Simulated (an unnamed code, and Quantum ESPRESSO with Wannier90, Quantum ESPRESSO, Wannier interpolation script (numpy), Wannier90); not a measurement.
## free-standing triangular Ni monolayer, spacing 2.356 A in the unnamed code and in Quantum ESPRESSO with Wannier90

Aim: run one cell of free-standing triangular Ni monolayer, spacing 2.356 A through two programs and see how far the Hall conductivities agree.

Calculated with the unnamed code, and Quantum ESPRESSO with Wannier90; PBE, plane waves, spinors with spin–orbit coupling; Wannier interpolation.

## Step 1: Starting point

The cell holds 1 atom: 1 Ni. Cell: a = 2.356 Å, b = 2.356 Å, c = 14.000 Å, α = 90.0°, β = 90.0°, γ = 120.0°. model lattice. Vacuum lies along c.

 

## Step 2: SCF on spinors, the unnamed code

Without spin–orbit coupling the anomalous Hall conductivity of a collinear magnet vanishes, so the run uses two-component states. It also sets the energy scale for the windows of the Wannier step. With the coupling on, the direction of the moments lowers the symmetry and decides which components may be finite. A path through the zone is solved too, as a test for the model.

Starting order: parallel moments, majority spin along (0.00, 0.00, 1.00).

File input.yaml:

```yaml
crystal:
  lattice:
    - [2.356, 0.0, 0.0]
    - [-1.178, 2.040356, 0.0]
    - [0.0, 0.0, 14.0]
  atoms:
    - { symbol: Ni, position: [0.0, 0.0, 0.5], spin: 1.0, spin_axis: [0.0, 0.0, 1.0] }
kpoints:
  mp_grid: { grid: [10, 10, 1] }
  band_path:
    path:
      - [0.0, 0.0, 0.0]
      - [0.4999999863, 1.82e-08, 0.0]
      - [0.3333333242, 0.3333333607, 0.0]
      - [0.0, 0.0, 0.0]
    npoints: 15
scf:
  occupations: { method: fermi_dirac, width: 0.05 }
  n_extra_bands: 10
  max_iter: 120
hamiltonian:
  xc: pbe
  pseudopotentials: { kind: nc_fr }
magnetization:
  noncollinear: true
  spin_orbit: true
basis:
  ecutwfc: 1070.0
output:
  write_bands: true
  eigenvalues: true
checkpoint:
  write: ck
```

Command:

```sh
$ dft run input.yaml --threads 2 --pin off --max-ram 6144MiB --backend cpu --events-out ev --progress --plain --runs-dir out
```

Numbers of over 12 decimals in the logs are rounded to 6 here.

The log of the run:

```text
Warning: basis.ecutwfc = 1070 eV is below the records' recommended 1333.357926 eV, and the density's cutoff is lower with it unless basis.ecutrho_ratio is high enough to keep the records' density cutoff: compare with a run at a higher cutoff
scf.n_extra_bands = 10 over 18 filled bands (N_el = 18.0): the run solves 28 bands
Engine: dft, aarch64-unknown-linux-gnu
Pseudopotentials: kind: nc_fr
[...]
k-point 0: bands = [... 14 lower, -2.9961, -2.8050, -2.3626, -2.2592, -1.0887, -0.9887, -0.8647, -0.7203, ... 6 higher]
  k-point 1: bands = [... 14 lower, -2.9786, -2.7698, -2.6880, -2.3390, -1.8195, -1.0752, -0.0118, 0.1422, ... 6 higher]
  k-point 2: bands = [... 14 lower, -2.9851, -2.6334, -2.5003, -2.4345, -2.2041, -1.1746, 1.4586, 1.5807, ... 6 higher]
  k-point 13: bands = [... 14 lower, -2.9147, -2.4011, -2.1830, -1.7384, 4.4805, 4.6376, 8.0156, 8.1248, ... 6 higher]
[key lines of the parts left out:]
SCF converged after 16 iterations
Magnetization: |M| = 0.7173 μB,  M = (-0.0000, +0.0000, +0.7173) μB
Free energy (F): -4563.918130 eV
Fermi energy:    -1.513862 eV
```

Wall time 30 s (2 threads of Arm Neoverse V2, shared host); peak memory 0.66 GiB.

Read from the output:

```
Fermi energy  : -1.514 eV
magnetization : 0.7173 μB
```

The run ends ferromagnetic, in the typed pattern.

The cutoff lies under the one recommended for these potentials, to save time; total energies need not be converged at it.

## Step 3: Wannier functions

Hall sums need up to millions of k-points, far too many to solve directly. Wannier functions carry the Hamiltonian from a coarse mesh to any point. States in the frozen window are kept exactly on the mesh, and the wide outer window gives the s and p orbitals states to project on.

Trial orbitals: Ni 4s, Ni 4p and Ni 3d (18 spinor functions). The windows are counted from the Fermi energy of the run before: outer to 38.0 eV above it, frozen to 3.0 eV.

input.yaml, the sections that differ from step 2:

```yaml
kpoints:
  mp_grid: { grid: [10, 10, 1] }
checkpoint:
  read: ck
  post_process_only: true
output:
  wannier:
    kmesh: [7, 7, 1]
    projections:
      - { species: Ni, l: s, shell: 4 }
      - { species: Ni, l: p, shell: 4 }
      - { species: Ni, l: d, shell: 3 }
    seedname: w
    disentanglement: { window: [-7.79, 36.49], frozen_window: [-7.79, 1.49] }
# crystal, scf, hamiltonian, magnetization, basis: as in step 2
```

The log of the run:

```text
[...]
Ni: the file doesn't list 4p, so it is added from the neutral free atom
[...]
Crystal: 1 atoms, lattice volume = 67.299 Å³
Basis set: ecut = 1070 eV, 5367 PW (Γ)
Bands: 28, of which v1, the nominal top of the filled ones, is band 18 counted from 1 (17 counted from 0)
Symmetry: 12 space group operations + 12 with time reversal
[...]
k-points: 14 of 100 (time reversal used)
[...]
--- Band table (eV; the first three rows and the last of 14) ---
  k-point 0: bands = [... 14 lower, -2.9961, -2.8050, -2.3626, -2.2592, -1.0887, -0.9887, -0.8647, -0.7203, ... 6 higher]
  k-point 1: bands = [... 14 lower, -2.9786, -2.7698, -2.6880, -2.3390, -1.8195, -1.0752, -0.0118, 0.1422, ... 6 higher]
  k-point 2: bands = [... 14 lower, -2.9851, -2.6334, -2.5003, -2.4345, -2.2041, -1.1746, 1.4586, 1.5807, ... 6 higher]
  k-point 13: bands = [... 14 lower, -2.9147, -2.4011, -2.1830, -1.7384, 4.4805, 4.6376, 8.0156, 8.1248, ... 6 higher]
[key lines of the parts left out:]
Magnetization: |M| = 0.7173 μB,  M = (-0.0000, +0.0000, +0.7173) μB
Free energy (F): -4563.918130 eV
Fermi energy:    -1.513862 eV
```

It took 87 s on 2 threads; peak memory 1.3 GiB; 2.8 min of CPU time.

The run wrote the overlaps, projections and energies for the next step.

## Step 4: Berry-phase sums

Now the model is summed over the zone. Several meshes show the convergence; the finer ones use the symmetry of the state to skip equivalent points.

A script picks the subspace from the projections, lowers the spread by a short descent, and takes spin and orbital operators from the orthonormalised projections. Pairs of states closer than 0.02 eV are damped in the spin and orbital sums (the key broadening serves the optics alone). Meshes are rounded to multiples of the Wannier mesh, and the results are averaged over the point group, which imposes its zeros and equalities. The tops of the windows are set anew from the energies on the Wannier mesh. The cell holds 14.0 Å along the normal, vacuum included. Logs give S/cm of that cell; tables and results give the sheet's conductance, and components with a current or field along the normal have no meaning. The axis is that of the majority spin, which the programs print as a positive magnetization.

File berry.in:

```
seed = w
model = projections
fermi_energy = -1.51386
temperature = 200
threads = 2
electrons = 10
moments = 0.000 0.000 0.767
meshes = 77 77 1  168 168 1  259 259 1
reduce_mesh = true
outer_window = -7.79 36.30
frozen_window = -7.79 1.49
subspace_iterations = 15
spread_steps = 150
start = atomic
broadening = 0.1
plane = -0.5 -0.5 -0.0  1 0 0  0 1 0
plane_points = 61
node_window = 0.2
node_mesh = 14
tight_binding_limit = true
bands_file = bands.tsv
path = 0 0 0  0.49999999 1.82e-08 0  0.33333332 0.33333336 0  0 0 0
check_window = 1.5
```

Command:

```sh
$ python berry.py berry.in
```

The log of the run:

```text
Wannier interpolation of Berry-phase quantities

 bands 94, functions 18, k-points 49 (7 7 1), neighbours 8
 states in the outer window: 60 to 85; frozen: 10 to 14
 subspace: Omega_I = 11.8397 A^2 after 15 iterations; least singular value of the projections 7.71e-02; spread descent 150 steps; share on the trial orbitals 0.9542
 total spread 16.0081 A^2
   n      centre (A)                     spread (A^2)
   1    0.0936    0.2225    6.2556     1.1259
   2   -0.3752    0.4729    6.7267     1.3219
   3    0.0930    0.2210    7.7440     1.1240
   4   -0.0193    0.0219    7.8201     1.1967
   5   -0.4062    0.0298    6.9996     1.7253
   6    0.6047    0.0985    6.7556     1.3261
[...]
sums are averaged over 24 operations of the point group (12 with time reversal)
 Fermi level of the model for 10 electrons at 200 K: -1.4952 eV (+19 meV from the typed one)

 bands on the path within 1.5 eV of the Fermi level: miss against the run's own, r.m.s. 25.1 meV, largest 210 meV (531 levels)
 model ready after 4 s

 anomalous Hall conductivity at the Fermi level (S/cm)
   mesh            T = 0: yz          zx          xy    |  T: yz          zx          xy       seconds   points summed
   77   77    1          0.0         0.0       -89.3  |         0.0         0.0       -35.9       1.4      5929
  168  168    1          0.0         0.0       -90.5  |         0.0         0.0       -54.7       0.7      2989
  259  259    1          0.0         0.0       -89.7  |         0.0         0.0       -56.1       1.5      6517
 mesh 77 77 1: spin Hall z:xy x:yz y:zx      52.0       1.5       1.1; orbital     637.0     -97.2    -126.5; Nernst   0.000   0.000  -0.164
 mesh 168 168 1: spin Hall z:xy x:yz y:zx      55.0       1.5       0.6; orbital     617.8     -97.4    -145.0; Nernst   0.000   0.000   0.115
 mesh 259 259 1: spin Hall z:xy x:yz y:zx      53.7       1.5       0.6; orbital     620.8     -97.4    -143.5; Nernst   0.000   0.000   0.110
 without the off-diagonal position elements, mesh 168 168 1, at T:         0.0         0.0       -57.5
 largest part removed by the averaging on the shifted mesh 77 77 1 (noise of model and mesh): ahc 0, shc 69, ohc 319

 at the Fermi level, T = 200 K: states below 10.000, density of states 1.728 /eV a cell
 anomalous Nernst conductivity yz zx xy (A/(m K)):     0.000     0.000     0.110
 plasma energies xx yy zz (eV):    3.638    3.638    0.000
 spin moment of the model (muB):    0.000    0.000    0.804
 orbital moment about the atoms (muB):   0.0000   0.0000   0.0613
 spin Hall conductivity ((hbar/e) S/cm); rows current, columns field
   x         0.0        0.0        0.0
             0.0        0.0        1.5
             0.0       -0.6        0.0
   y         0.0        0.0       -1.5
             0.0        0.0        0.0
             0.6        0.0        0.0
   z         0.0       53.7        0.0
           -53.7        0.0        0.0
             0.0        0.0        0.0
 orbital (atom-centred) Hall conductivity ((hbar/e) S/cm); rows current, columns field
   x         0.0        0.0        0.0
             0.0        0.0      -97.4
             0.0      143.5        0.0
   y         0.0        0.0       97.4
             0.0        0.0        0.0
          -143.5        0.0        0.0
   z         0.0      620.8        0.0
          -620.8        0.0        0.0
             0.0        0.0        0.0
[...]
curvature map on 61 x 61 points: largest |Omega| x y z (A^2)        0.1        0.1      101.5

 touching points of neighbouring bands within 0.2 eV: 0 found (0 s; the search isn't exhaustive)
    k (fractional)              lower band  E-EF (eV)  Chern number

 done after 9 s
```

It took 9.7 s on 2 threads; peak memory 0.31 GiB.

The model follows the run's bands within 1.5 eV of the Fermi energy to 25 meV r.m.s. and 210 meV at worst, inside the 50 and 400 meV that were set as limits.

On the meshes from coarse to fine the Hall conductance at 200 K reads -0.130, -0.198 and -0.203 e²/h. The last step changes it by about 2 %.

On the meshes from coarse to fine the spin Hall component z:xy at 200 K reads 0.188, 0.199 and 0.194 (hbar/e) e²/h. The last step changes it by about 2 %, so at the Fermi energy the sum has settled for this model.

T = 200 K, mesh [259, 259, 1]. The anomalous Hall conductivity, xy by shift of the Fermi energy, zero at the neutral filling:

| shift of the Fermi energy (eV) | anomalous Hall conductivity, xy (e²/h) |
| --- | --- |
| -1.50 | -1.31 |
| -1.40 | -1.36 |
| -1.30 | -0.5 |
| -1.20 | -0.798 |
| -1.10 | -2.03 |
| -1.00 | -1.72 |
| -0.90 | 0.288 |
| -0.80 | -0.585 |
| -0.65 | -0.506 |
| -0.55 | -0.439 |
| -0.45 | -0.138 |
| -0.35 | 0.361 |
| -0.25 | 1.31 |
| -0.15 | 0.154 |
| -0.05 | -0.009 |
| 0.00 | -0.203 |
| 0.05 | 0.105 |
| 0.15 | 1.73 |
| 0.25 | 1.13 |
| 0.35 | 1.88 |
| 0.45 | 2.26 |
| 0.55 | 1.06 |
| 0.65 | 0.645 |
| 0.80 | 0.393 |
| 0.90 | 0.274 |
| 1.00 | 0.202 |
| 1.10 | 0.156 |
| 1.20 | 0.125 |
| 1.30 | 0.102 |
| 1.40 | 0.084 |
| 1.50 | 0.07 |

T = 200 K, mesh [259, 259, 1]. Spin Hall conductivity, z:xy against shift of the Fermi energy, zero at the neutral filling:

| shift of the Fermi energy (eV) | spin Hall conductivity, z:xy ((hbar/e) e²/h) |
| --- | --- |
| -1.50 | -0.257 |
| -1.40 | -0.084 |
| -1.35 | -0.127 |
| -1.25 | -0.239 |
| -1.20 | -0.232 |
| -1.10 | -0.103 |
| -1.00 | 0.262 |
| -0.95 | 0.481 |
| -0.85 | 0.694 |
| -0.75 | 1.15 |
| -0.70 | 1.14 |
| -0.60 | 0.781 |
| -0.55 | 0.6 |
| -0.45 | 0.445 |
| -0.35 | 0.536 |
| -0.30 | 0.856 |
| -0.20 | 0.458 |
| -0.10 | 0.269 |
| -0.05 | 0.253 |
| 0.00 | 0.194 |
| 0.05 | 0.008 |
| 0.10 | -0.39 |
| 0.20 | 0.232 |
| 0.30 | 0.692 |
| 0.35 | 0.95 |
| 0.45 | 1.16 |
| 0.55 | 0.593 |
| 0.60 | 0.459 |
| 0.70 | 0.331 |
| 0.75 | 0.284 |
| 0.85 | 0.214 |
| 0.95 | 0.168 |
| 1.00 | 0.151 |
| 1.10 | 0.126 |
| 1.20 | 0.108 |
| 1.25 | 0.101 |
| 1.35 | 0.089 |
| 1.40 | 0.084 |
| 1.50 | 0.076 |

## Step 5: SCF on spinors, Quantum ESPRESSO

The second program starts from the same cell and the same pattern of moments (typed as fractions of the valence charge, somewhat larger).

Starting order: parallel moments, majority spin along (0.00, 0.00, 1.00).

File scf.in:

```
&control
  calculation = 'scf', prefix = 'w', outdir = './tmp', pseudo_dir = './pseudo'
/
&system
  ibrav = 0, nat = 1, ntyp = 1
  ecutwfc = 83
  occupations = 'smearing', smearing = 'fd', degauss = 0.003675
  nbnd = 29
  noncolin = .true., lspinorb = .true.
  starting_magnetization(1) = 0.083, angle1(1) = 0.0000, angle2(1) = 0.0000
/
&electrons
  conv_thr = 1e-09, mixing_beta = 0.4, mixing_mode = 'plain', electron_maxstep = 100
/
CELL_PARAMETERS angstrom
 2.35600000 0.00000000 0.00000000
 -1.17800000 2.04035600 0.00000000
 0.00000000 0.00000000 14.00000000
ATOMIC_SPECIES
 Ni 1.0 Ni.upf
ATOMIC_POSITIONS crystal
 Ni 0.00000000 0.00000000 0.50000000
K_POINTS automatic
 10 10 1 0 0 0
```

Command:

```sh
$ OMP_NUM_THREADS=1 mpirun -n 2 pw.x -nk 2 -in scf.in > scf.out
```

The log of the run:

```text
[excerpt: banner, timings and solver notes left out]
Program PWSCF v.7.5 starts
     bravais-lattice index     =            0
     lattice parameter (alat)  =       4.4522  a.u.
     unit-cell volume          =     454.1569 (a.u.)^3
     number of atoms/cell      =            1
     number of atomic types    =            1
     number of electrons       =        18.00
     number of Kohn-Sham states=           29
[...]
Called by *egterg:
     Called by h_psi:
     General routines
     Parallel routines
=------------------------------------------------------------------------------=
   JOB DONE.
=------------------------------------------------------------------------------=
=------------------------------------------------------------------------------=
   JOB DONE.
=------------------------------------------------------------------------------=
[key lines of the parts left out:]
total magnetization       =     0.00    -0.00     0.72 Bohr mag/cell
!    total energy              =    -335.44821344 Ry
the Fermi energy is    -1.5126 ev
convergence has been achieved in  13 iterations
```

Hardware: 2 MPI ranks.

Numbers from this step:

```
Fermi energy           : -1.513 eV
magnetization          : 0, 0, 0.72 μB
absolute magnetization : 0.9 μB
```

The run ends ferromagnetic, in the typed pattern.

## Step 6: States on the Wannier mesh

This interface needs every point of a uniform mesh, without symmetry, and many empty states for the outer window.

File nscf.in:

```
&control
  calculation = 'nscf', prefix = 'w', outdir = './tmp', pseudo_dir = './pseudo', verbosity = 'low'
/
&system
  ibrav = 0, nat = 1, ntyp = 1
  ecutwfc = 83
  occupations = 'smearing', smearing = 'fd', degauss = 0.003675
  nbnd = 89
  noncolin = .true., lspinorb = .true.
  starting_magnetization(1) = 0.083, angle1(1) = 0.0000, angle2(1) = 0.0000
  nosym = .true., noinv = .true.
/
&electrons
  conv_thr = 1e-09, mixing_beta = 0.4, mixing_mode = 'plain', electron_maxstep = 100, diago_full_acc = .true.
/
CELL_PARAMETERS angstrom
 2.35600000 0.00000000 0.00000000
 -1.17800000 2.04035600 0.00000000
 0.00000000 0.00000000 14.00000000
ATOMIC_SPECIES
 Ni 1.0 Ni.upf
ATOMIC_POSITIONS crystal
 Ni 0.00000000 0.00000000 0.50000000
K_POINTS crystal
49
 0.0000000000 0.0000000000 0.0000000000 0.02040816
 0.0000000000 0.1428571429 0.0000000000 0.02040816
 0.0000000000 0.2857142857 0.0000000000 0.02040816
 ... (the rest of the uniform mesh)
```

Command:

```sh
$ OMP_NUM_THREADS=1 mpirun -n 2 pw.x -nk 2 -in nscf.in > nscf.out
```

The log of the run:

```text
[excerpt: banner, timings and solver notes left out]
[banner, memory and clock lines left out]
     bravais-lattice index     =            0
     lattice parameter (alat)  =       4.4522  a.u.
     unit-cell volume          =     454.1569 (a.u.)^3
     number of atoms/cell      =            1
     number of atomic types    =            1
     number of electrons       =        18.00
     number of Kohn-Sham states=           89
     kinetic-energy cutoff     =      83.0000  Ry
     charge density cutoff     =     332.0000  Ry
[...]
27.4231  27.4558  27.6482  27.6783  30.1459  30.2218  30.3027  30.3470
    30.3810  30.4390  30.4772  30.5402  30.8694  30.9011  31.0574  31.1090
    31.6002  31.6154  34.4825  34.5288  35.4551  35.5473  35.8312  35.9302
    36.0579  36.1054  36.3755  36.5077  37.4350  37.4806  37.9540  38.0010
    40.1779
     the Fermi energy is    -1.5725 ev
     (compare with:    -1.5126 eV, computed in scf)
     XML data file, pseudopotentials, collected wavefunctions
```

## Step 7: The interface to Wannier90

Overlaps between neighbouring points give spreads and the position operator; the spin matrices serve the spin current.

File pw2wan.in:

```
&inputpp
  outdir = './tmp', prefix = 'w', seedname = 'w'
  write_mmn = .true., write_amn = .true., write_spn = .true., spn_formatted = .true.
/
```

Command:

```sh
$ OMP_NUM_THREADS=1 mpirun -n 2 pw2wannier90.x -in pw2wan.in > pw2wannier90.out
```

The log of the run:

```text
[excerpt: banner, timings and solver notes left out]
[banner, memory and clock lines left out]
     Reading nscf_save data
     ./tmp/w.save/
     IMPORTANT: XC functional enforced from input :
     Exchange-correlation= PBE
                           (   1   4   3   4   0   0   0)
     Any further DFT definition will be discarded
     Please, verify this is what you really want
     Reading collected, re-writing distributed wavefunctions
      Spin CASE ( non-collinear )
  Wannier mode is: standalone
  -----------------
  *** Reading nnkp
  -----------------
[...]
0.000000    0.000000    2.971138  1  1  1    1.000000
[... cut ...]
  *** Compute  A projections
  Number of local k points =       49
  AMN calculated
  ---------------
  *** Compute  M
  ---------------
  Number of local k points =       49
  MMN calculated
  ------------------
  *** Compute  Spin
  ------------------
  Number of local k points =       49
  SPIN calculated
  *** Orbital terms are not computed
  *** SHC terms are not computed
  ----------------
  *** Write bands
  ----------------
  *** Plot info is not printed
  *** Parity info is not printed
  ------------
  *** Stop pp
  ------------
     Internal routines:
     Internal routines:
```

(Continued in part 2 of 2.)

[Logs and program files are shortened in this print: banners, set-up blocks, solver, clock and traceback lines can be left out without a mark of their own.]

[Logs are printed without paths, hosts, clocks, repeated set-up lines and the standing remarks that a program may print on its own settings, such as how far it seeks lower states.]

[Hosts, paths, dates, database ids (printed as entryN), source tags and the programs' standing remarks are cut or masked in the printed files.]

[Where a cell is said to come from a database of computed structures, the database is the Materials Project.]

[Lattice constants of own cells that a recipe calls measured were typed without a cited source.]
